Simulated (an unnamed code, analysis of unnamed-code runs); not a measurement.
## A hop of N in Al3GaN4 (Pm), charge 0

Aim: the barrier of one jump in Al3GaN4 (Pm) at charge 0: V_N hop (3.1 Å). The model is a cell of 96 host atoms with 1 N taken out; N is the atom that moves.

Main program and level: unnamed code; plane-wave PAW DFT, PBEsol; nudged elastic band between two relaxed defect structures.

Report form: the programs' logs are mostly left out.

## Step 1: Starting point

The cell holds 95 atoms: 36 Al, 12 Ga and 47 N. Cell: a = 10.087 Å, b = 9.390 Å, c = 10.836 Å, α = 90.0°, β = 90.0°, γ = 90.0°. It derives from Al3GaN4 (space group Pm). Nearest the centre at fractional (0.558, 0.583, 0.708): Al90 at 1.08 Å, N92 at 1.56 Å, Al75 at 2.46 Å, Al74 at 2.47 Å, Ga91 at 2.48 Å, Al73 at 2.49 Å, N48 at 2.66 Å, N77 at 2.71 Å.

The cell's shortest repeat is 9.4 Å.

## Step 2: Relaxation of the start point, charge 0

A barrier is counted from a minimum, so both ends are relaxed first. Small random displacements break the symmetry of the ideal sites, so that the defect can distort if it gains by it. The cell holds an odd number of electrons, so the run is spin-polarised with the moment held at 1 μB.

q0_M1.start/input.yaml

```yaml
crystal:
  lattice:
    - [10.08692303, 0.0, 0.00025291]
    - [0.0, 9.39015873, 0.0]
    - [-0.00644803, 0.0, 10.83602103]
  atoms:
    - { symbol: Al, position: [0.25011431, 0.16666667, 0.08366544] }
    - { symbol: Al, position: [0.00045971, 0.16666667, 0.41740264] }
    - { symbol: Al, position: [0.00054365, 0.0, 0.16584605] }
    - { symbol: Ga, position: [0.24970977, 0.0, 0.33310103] }
    - { symbol: "N", position: [0.05558724, 0.0, 0.33316332] }
    - { symbol: "N", position: [0.06122767, 0.16666667, 0.08357752] }
    - { symbol: "N", position: [0.31256197, 0.16666667, 0.4200968] }
    - { symbol: "N", position: [0.31159519, 0.0, 0.16314769] }
    - { symbol: Al, position: [0.25011431, 0.16666667, 0.58366544] }
    - { symbol: Al, position: [0.00045971, 0.16666667, 0.91740264] }
    - { symbol: Al, position: [0.00054365, 0.0, 0.66584605] }
    - { symbol: Ga, position: [0.24970977, 0.0, 0.83310103] }
    - { symbol: "N", position: [0.05558724, 0.0, 0.83316332] }
    - { symbol: "N", position: [0.06122767, 0.16666667, 0.58357752] }
    - { symbol: "N", position: [0.31256197, 0.16666667, 0.9200968] }
    - { symbol: "N", position: [0.31159519, 0.0, 0.66314769] }
    - { symbol: Al, position: [0.25011431, 0.5, 0.08366544] }
    - { symbol: Al, position: [0.00045971, 0.5, 0.41740264] }
    - { symbol: Al, position: [0.00054365, 0.33333333, 0.16584605] }
    - { symbol: Ga, position: [0.24970977, 0.33333333, 0.33310103] }
    - { symbol: "N", position: [0.05558724, 0.33333333, 0.33316332] }
    - { symbol: "N", position: [0.06122767, 0.5, 0.08357752] }
    - { symbol: "N", position: [0.31256197, 0.5, 0.4200968] }
    - { symbol: "N", position: [0.31159519, 0.33333333, 0.16314769] }
    - { symbol: Al, position: [0.25011431, 0.5, 0.58366544] }
    - { symbol: Al, position: [0.00045971, 0.5, 0.91740264] }
    - { symbol: Al, position: [0.00054365, 0.33333333, 0.66584605] }
    - { symbol: Ga, position: [0.24970977, 0.33333333, 0.83310103] }
    - { symbol: "N", position: [0.05558724, 0.33333333, 0.83316332] }
    - { symbol: "N", position: [0.06122767, 0.5, 0.58357752] }
    - { symbol: "N", position: [0.31256197, 0.5, 0.9200968] }
    - { symbol: "N", position: [0.31159519, 0.33333333, 0.66314769] }
    - { symbol: Al, position: [0.25011431, 0.83333333, 0.08366544] }
    - { symbol: Al, position: [0.00045971, 0.83333333, 0.41740264] }
    - { symbol: Al, position: [0.00054365, 0.66666667, 0.16584605] }
    - { symbol: Ga, position: [0.24970977, 0.66666667, 0.33310103] }
    - { symbol: "N", position: [0.05558724, 0.66666667, 0.33316332] }
    - { symbol: "N", position: [0.06122767, 0.83333333, 0.08357752] }
    - { symbol: "N", position: [0.31256197, 0.83333333, 0.4200968] }
    - { symbol: "N", position: [0.31159519, 0.66666667, 0.16314769] }
    - { symbol: Al, position: [0.25011431, 0.83333333, 0.58366544] }
    - { symbol: Al, position: [0.00045971, 0.83333333, 0.91740264] }
    - { symbol: Al, position: [0.00054365, 0.66666667, 0.66584605] }
    - { symbol: Ga, position: [0.24970977, 0.66666667, 0.83310103] }
    - { symbol: "N", position: [0.05558724, 0.66666667, 0.83316332] }
    - { symbol: "N", position: [0.06122767, 0.83333333, 0.58357752] }
    - { symbol: "N", position: [0.31256197, 0.83333333, 0.9200968] }
    - { symbol: "N", position: [0.31159519, 0.66666667, 0.66314769] }
    - { symbol: Al, position: [0.75011431, 0.16666667, 0.08366544] }
    - { symbol: Al, position: [0.50045971, 0.16666667, 0.41740264] }
    - { symbol: Al, position: [0.50054365, 0.0, 0.16584605] }
    - { symbol: Ga, position: [0.74970977, 0.0, 0.33310103] }
    - { symbol: "N", position: [0.55558724, 0.0, 0.33316332] }
    - { symbol: "N", position: [0.56122767, 0.16666667, 0.08357752] }
    - { symbol: "N", position: [0.81256197, 0.16666667, 0.4200968] }
    - { symbol: "N", position: [0.81159519, 0.0, 0.16314769] }
    - { symbol: Al, position: [0.75011431, 0.16666667, 0.58366544] }
    - { symbol: Al, position: [0.50045971, 0.16666667, 0.91740264] }
    - { symbol: Al, position: [0.50054365, 0.0, 0.66584605] }
    - { symbol: Ga, position: [0.74970977, 0.0, 0.83310103] }
    - { symbol: "N", position: [0.55558724, 0.0, 0.83316332] }
    - { symbol: "N", position: [0.56122767, 0.16666667, 0.58357752] }
    - { symbol: "N", position: [0.81256197, 0.16666667, 0.9200968] }
    - { symbol: "N", position: [0.81159519, 0.0, 0.66314769] }
    - { symbol: Al, position: [0.75011431, 0.5, 0.08366544] }
    - { symbol: Al, position: [0.50045971, 0.5, 0.41740264] }
    - { symbol: Al, position: [0.50054365, 0.33333333, 0.16584605] }
    - { symbol: Ga, position: [0.74970977, 0.33333333, 0.33310103] }
    - { symbol: "N", position: [0.55558724, 0.33333333, 0.33316332] }
    - { symbol: "N", position: [0.56122767, 0.5, 0.08357752] }
    - { symbol: "N", position: [0.81256197, 0.5, 0.4200968] }
    - { symbol: "N", position: [0.81159519, 0.33333333, 0.16314769] }
    - { symbol: Al, position: [0.75011431, 0.5, 0.58366544] }
    - { symbol: Al, position: [0.50045971, 0.5, 0.91740264] }
    - { symbol: Al, position: [0.50054365, 0.33333333, 0.66584605] }
    - { symbol: Ga, position: [0.74970977, 0.33333333, 0.83310103] }
    - { symbol: "N", position: [0.55558724, 0.33333333, 0.83316332] }
    - { symbol: "N", position: [0.81256197, 0.5, 0.9200968] }
    - { symbol: "N", position: [0.81159519, 0.33333333, 0.66314769] }
    - { symbol: Al, position: [0.75011431, 0.83333333, 0.08366544] }
    - { symbol: Al, position: [0.50045971, 0.83333333, 0.41740264] }
    - { symbol: Al, position: [0.50054365, 0.66666667, 0.16584605] }
    - { symbol: Ga, position: [0.74970977, 0.66666667, 0.33310103] }
    - { symbol: "N", position: [0.55558724, 0.66666667, 0.33316332] }
    - { symbol: "N", position: [0.56122767, 0.83333333, 0.08357752] }
    - { symbol: "N", position: [0.81256197, 0.83333333, 0.4200968] }
    - { symbol: "N", position: [0.81159519, 0.66666667, 0.16314769] }
    - { symbol: Al, position: [0.75011431, 0.83333333, 0.58366544] }
    - { symbol: Al, position: [0.50045971, 0.83333333, 0.91740264] }
    - { symbol: Al, position: [0.50054365, 0.66666667, 0.66584605] }
    - { symbol: Ga, position: [0.74970977, 0.66666667, 0.83310103] }
    - { symbol: "N", position: [0.55558724, 0.66666667, 0.83316332] }
    - { symbol: "N", position: [0.56122767, 0.83333333, 0.58357752] }
    - { symbol: "N", position: [0.81256197, 0.83333333, 0.9200968] }
    - { symbol: "N", position: [0.81159519, 0.66666667, 0.66314769] }
basis:
  ecutwfc: 420
  xc_grid: 2
hamiltonian:
  xc: pbesol
kpoints:
  mp_grid: { grid: [1, 1, 1], shift: [0.25, 0.25, 0.25] }
magnetization:
  spin_polarized: true
  initial_magnetization: 1
  spin_locking: { lock_magnetization: hard }
scf:
  occupations: { method: fixed }
  max_iter: 150
output:
  forces: true
relax:
  f_tol: 0.02
  max_steps: 70
  random_displacement: { amplitude: 0.03, seed: 6975 }
```

The run is started by

```sh
> dft run input.yaml --threads 32 --pin off --max-ram 84787MiB --backend cuda --events-out ev --progress --plain --runs-dir out --max-vram 78GiB
```

Run time: 8.9 s. Hardware: 1 × NVIDIA GB200 with 32 threads of Arm Neoverse V2, shared host; peak memory 1.6 GiB.

Relaxation path:

| step | energy less that of the first step (eV) | largest force component (eV/Å) |
| --- | --- | --- |
| 1 | 0.0000 | 0.9472 |
| 3 | -0.9489 | 0.4152 |
| 5 | -0.9977 | 0.1543 |
| 7 | -0.8339 | 1.0032 |
| 9 | -1.0221 | 0.1816 |
| 11 | -1.0364 | 0.0536 |
| 13 | -1.0377 | 0.0058 |
| 14 | -1.0377 | 0.0058 |

Relaxation steps 7, 9 were tried and not accepted.

The atoms that moved most (Å, from the sites as typed, ahead of the random displacement, the mean shift of all atoms taken out):

| atom | dx | dy | dz | length |
| --- | --- | --- | --- | --- |
| Al73 | -0.014 | -0.001 | -0.105 | 0.106 |
| Al90 | -0.045 | -0.067 | 0.063 | 0.103 |
| Al75 | -0.045 | 0.069 | 0.061 | 0.103 |
| Al66 | 0.101 | -0.001 | -0.001 | 0.101 |
| N71 | 0.068 | 0.000 | -0.070 | 0.098 |
| N23 | 0.073 | 0.000 | 0.033 | 0.080 |
| N62 | -0.021 | 0.047 | 0.023 | 0.056 |
| N93 | -0.022 | -0.046 | 0.020 | 0.055 |

Neighbours of N92 at the end:

| atom | distance (Å) |
| --- | --- |
| Al89 | 1.884 |
| Al90 | 1.891 |
| Al74 | 1.892 |
| Ga91 | 1.951 |
| N47 | 3.052 |
| N31 | 3.066 |
| N85 | 3.103 |
| N70 | 3.107 |
| N93 | 3.111 |
| Ga44 | 3.112 |
| N61 | 3.114 |
| N48 | 3.124 |
| N94 | 3.141 |
| N78 | 3.158 |
| N77 | 3.160 |

Numbers from this step:

```yaml
free_energy: -81703.7686 eV
total_moment: 1 μB
integral_of_the_absolute_spin_density: 1.087 μB
spin_contamination: 0.004319
r_m_s_move_of_the_farther_half_of_the_atoms: 0.01731 Å
largest_move_from_the_ideal_geometry_of_this_structure_a_common_shift_of_the_far_atoms_taken_out: 0.1083 Å
```

The relaxation gained 1.038 eV and ended with a largest force component of 0.0058 eV/Å.

## Step 3: Relaxation of the end point, charge 0

The end point is relaxed in the same cell and settings, so that the two energies compare. Atoms more than 3.2 Å from the middle of the hop start where the first relaxation left them, the nearer ones on or close to their ideal places, with small random displacements.

q0_M1.end/input.yaml

```yaml
crystal:
  lattice:
    - [10.08692303, 0.0, 0.00025291]
    - [0.0, 9.39015873, 0.0]
    - [-0.00644803, 0.0, 10.83602103]
  atoms:
    - { symbol: Al, position: [0.24979736, 0.16652531, 0.08448392] }
    - { symbol: Al, position: [0.00043949, 0.16695177, 0.41712268] }
    - { symbol: Al, position: [0.00028555, 7.686e-05, 0.16571487] }
    - { symbol: Ga, position: [0.24939883, 5.943e-05, 0.33365845] }
    - { symbol: "N", position: [0.05531613, 8.178e-05, 0.33306222] }
    - { symbol: "N", position: [0.06102161, 0.16652391, 0.08323094] }
    - { symbol: "N", position: [0.31246603, 0.16631973, 0.42116291] }
    - { symbol: "N", position: [0.3115493, 6.869e-05, 0.16406714] }
    - { symbol: Al, position: [0.24828031, 0.16593182, 0.58416278] }
    - { symbol: Al, position: [-0.00052575, 0.16653179, 0.91716768] }
    - { symbol: Al, position: [-0.00202233, 5.697e-05, 0.66543948] }
    - { symbol: Ga, position: [0.24836523, 2.898e-05, 0.83343314] }
    - { symbol: "N", position: [0.05430013, 6.019e-05, 0.83258498] }
    - { symbol: "N", position: [0.05910222, 0.16663692, 0.58356391] }
    - { symbol: "N", position: [0.3115538, 0.16655206, 0.92082627] }
    - { symbol: "N", position: [0.31039455, 6.643e-05, 0.66360983] }
    - { symbol: Al, position: [0.25003351, 0.50003142, 0.08431293] }
    - { symbol: Al, position: [0.00474752, 0.50008003, 0.4156991] }
    - { symbol: Al, position: [0.00130378, 0.33332816, 0.16572155] }
    - { symbol: Ga, position: [0.25288381, 0.33376952, 0.33437886] }
    - { symbol: "N", position: [0.05872062, 0.33282743, 0.3327494] }
    - { symbol: "N", position: [0.0612914, 0.50006464, 0.08336604] }
    - { symbol: "N", position: [0.31943552, 0.50011195, 0.42326919] }
    - { symbol: "N", position: [0.3118559, 0.33346644, 0.1636227] }
    - { symbol: Al, position: [0.25140565, 0.50007498, 0.58551779] }
    - { symbol: Al, position: [-0.00071465, 0.50008293, 0.91756045] }
    - { symbol: Al, position: [-0.00081902, 0.33442203, 0.66490253] }
    - { symbol: Ga, position: [0.2473728, 0.33313775, 0.83459644] }
    - { symbol: "N", position: [0.05344031, 0.33352886, 0.83280806] }
    - { symbol: "N", position: [0.06195024, 0.50008329, 0.5826914] }
    - { symbol: "N", position: [0.31148505, 0.50010002, 0.92062065] }
    - { symbol: "N", position: [0.30743373, 0.33155341, 0.66465643] }
    - { symbol: Al, position: [0.24978279, 0.83355554, 0.084521] }
    - { symbol: Al, position: [0.00050252, 0.8332402, 0.41714128] }
    - { symbol: Al, position: [0.00131118, 0.66680212, 0.16575099] }
    - { symbol: Ga, position: [0.25289846, 0.66633415, 0.33438162] }
    - { symbol: "N", position: [0.05874381, 0.66731372, 0.33277205] }
    - { symbol: "N", position: [0.06100496, 0.83359126, 0.08324838] }
    - { symbol: "N", position: [0.31244196, 0.83390106, 0.42113973] }
    - { symbol: "N", position: [0.31185735, 0.66662013, 0.16363707] }
    - { symbol: Al, position: [0.24829952, 0.83420771, 0.58416879] }
    - { symbol: Al, position: [-0.00053051, 0.833613, 0.91718226] }
    - { symbol: Al, position: [-0.00081999, 0.66576094, 0.66489454] }
    - { symbol: Ga, position: [0.24733401, 0.66696606, 0.8346249] }
    - { symbol: "N", position: [0.0534087, 0.6666059, 0.83281281] }
    - { symbol: "N", position: [0.05917637, 0.83349731, 0.58357621] }
    - { symbol: "N", position: [0.31150995, 0.83364157, 0.92086424] }
    - { symbol: "N", position: [0.31159519, 0.66666667, 0.66314769] }
    - { symbol: Al, position: [0.74993755, 0.1665013, 0.08298989] }
    - { symbol: Al, position: [0.50014984, 0.16760406, 0.41881684] }
    - { symbol: Al, position: [0.50053588, 0.00010923, 0.16778121] }
    - { symbol: Ga, position: [0.74964802, 5.142e-05, 0.33311539] }
    - { symbol: "N", position: [0.5555114, 0.00015125, 0.3355241] }
    - { symbol: "N", position: [0.56103098, 0.16580436, 0.08427695] }
    - { symbol: "N", position: [0.81241386, 0.16699509, 0.41991817] }
    - { symbol: "N", position: [0.81138944, 7.302e-05, 0.16294301] }
    - { symbol: Al, position: [0.74790357, 0.1682717, 0.58316938] }
    - { symbol: Al, position: [0.49954217, 0.16555003, 0.91866943] }
    - { symbol: Al, position: [0.49903117, 7.289e-05, 0.66651577] }
    - { symbol: Ga, position: [0.74826568, 3.49e-06, 0.83258559] }
    - { symbol: "N", position: [0.55430536, 7.771e-05, 0.83337055] }
    - { symbol: "N", position: [0.55882032, 0.1717532, 0.58587639] }
    - { symbol: "N", position: [0.81185126, 0.16656019, 0.9191395] }
    - { symbol: "N", position: [0.80861114, 3.057e-05, 0.66209834] }
    - { symbol: Al, position: [0.75016376, 0.50004376, 0.08334439] }
    - { symbol: Al, position: [0.51006255, 0.4999744, 0.41748863] }
    - { symbol: Al, position: [0.5005762, 0.33316764, 0.16503125] }
    - { symbol: Ga, position: [0.75077574, 0.33281378, 0.33157527] }
    - { symbol: "N", position: [0.55658002, 0.33161045, 0.33162342] }
    - { symbol: "N", position: [0.56120985, 0.50008792, 0.08379381] }
    - { symbol: "N", position: [0.81897764, 0.50005788, 0.41376025] }
    - { symbol: "N", position: [0.81234828, 0.33291903, 0.1618554] }
    - { symbol: Al, position: [0.75011431, 0.5, 0.58366544] }
    - { symbol: Al, position: [0.50045971, 0.5, 0.91740264] }
    - { symbol: Al, position: [0.50054365, 0.33333333, 0.66584605] }
    - { symbol: Ga, position: [0.74922326, 0.33382004, 0.83263839] }
    - { symbol: "N", position: [0.55558724, 0.33333333, 0.83316332] }
    - { symbol: "N", position: [0.81188755, 0.50009697, 0.91976146] }
    - { symbol: "N", position: [0.808464, 0.33609141, 0.66132971] }
    - { symbol: Al, position: [0.74995217, 0.83358532, 0.08304581] }
    - { symbol: Al, position: [0.50009087, 0.83264587, 0.41871792] }
    - { symbol: Al, position: [0.50059011, 0.66695583, 0.16513726] }
    - { symbol: Ga, position: [0.75082291, 0.66724225, 0.33162581] }
    - { symbol: "N", position: [0.55663126, 0.66850453, 0.33180844] }
    - { symbol: "N", position: [0.56105127, 0.83439531, 0.08448585] }
    - { symbol: "N", position: [0.81246693, 0.83324794, 0.41993114] }
    - { symbol: "N", position: [0.81234689, 0.66717566, 0.16189656] }
    - { symbol: Al, position: [0.74787464, 0.83182883, 0.58311871] }
    - { symbol: Al, position: [0.49950847, 0.83471622, 0.91880468] }
    - { symbol: Al, position: [0.50054365, 0.66666667, 0.66584605] }
    - { symbol: Ga, position: [0.74970977, 0.66666667, 0.83310103] }
    - { symbol: "N", position: [0.561293, 0.5, 0.583587] }
    - { symbol: "N", position: [0.56122767, 0.83333333, 0.58357752] }
    - { symbol: "N", position: [0.81186462, 0.83357509, 0.91917994] }
    - { symbol: "N", position: [0.81159519, 0.66666667, 0.66314769] }
basis:
  ecutwfc: 420
  xc_grid: 2
hamiltonian:
  xc: pbesol
kpoints:
  mp_grid: { grid: [1, 1, 1], shift: [0.25, 0.25, 0.25] }
magnetization:
  spin_polarized: true
  initial_magnetization: 1
  spin_locking: { lock_magnetization: hard }
scf:
  occupations: { method: fixed }
  max_iter: 150
output:
  forces: true
relax:
  f_tol: 0.02
  max_steps: 70
  random_displacement: { amplitude: 0.01, seed: 6975 }
```

It took 11 s on 1 × NVIDIA GB200 with 32 threads; peak memory 1.5 GiB; 55 s of CPU time.

Step by step:

| step | energy less that of the first step (eV) | largest force component (eV/Å) |
| --- | --- | --- |
| 1 | 0.0000 | 1.3084 |
| 3 | -0.5168 | 0.0770 |
| 5 | -0.5234 | 0.0653 |
| 7 | -0.5294 | 0.0799 |
| 9 | -0.4131 | 0.7362 |
| 11 | -0.5478 | 0.0359 |
| 13 | -0.5490 | 0.0202 |
| 15 | -0.5493 | 0.0117 |

Relaxation step 9 was tried and not accepted.

The atoms that moved most (Å, from the sites as typed, ahead of the random displacement):

| atom | dx | dy | dz | length |
| --- | --- | --- | --- | --- |
| Ga91 | -0.093 | 0.098 | 0.052 | 0.145 |
| N94 | 0.075 | 0.068 | 0.050 | 0.113 |
| N71 | -0.072 | 0.005 | 0.075 | 0.104 |
| Al66 | -0.102 | -0.004 | -0.009 | 0.103 |
| Al89 | 0.094 | -0.029 | -0.025 | 0.101 |
| Al90 | -0.052 | -0.066 | 0.023 | 0.087 |
| N47 | 0.077 | -0.031 | -0.022 | 0.086 |
| Al74 | -0.051 | -0.009 | -0.067 | 0.085 |

Neighbours of N92 at the end:

| atom | distance (Å) |
| --- | --- |
| Al90 | 1.896 |
| Al75 | 1.901 |
| Al66 | 1.904 |
| Al73 | 1.905 |
| N23 | 3.073 |
| N71 | 3.077 |
| N79 | 3.081 |
| N32 | 3.093 |
| N95 | 3.100 |
| N93 | 3.104 |
| N62 | 3.122 |
| N48 | 3.125 |
| N77 | 3.125 |
| N69 | 3.131 |
| N84 | 3.135 |

Read from the output:

- free energy: -81704.4084 eV
- total moment: 1 μB
- integral of the absolute spin density: 1.076 μB
- spin contamination: 0.003065
- r.m.s. move of the farther half of the atoms: 0.01629 Å
- largest move from the ideal geometry of this structure, a common shift of the far atoms taken out: 0.1459 Å

The relaxation gained 0.549 eV and ended with a largest force component of 0.012 eV/Å. The end lies 0.640 eV below the start.

(Continued in part 2 of 3.)

[Logs are printed without paths, hosts, clocks, repeated set-up lines and the standing remarks that a program may print on its own settings, such as how far it seeks lower states.]

[Hosts, paths, dates, database ids (printed as entryN), source tags and the programs' standing remarks are cut or masked in the printed files.]
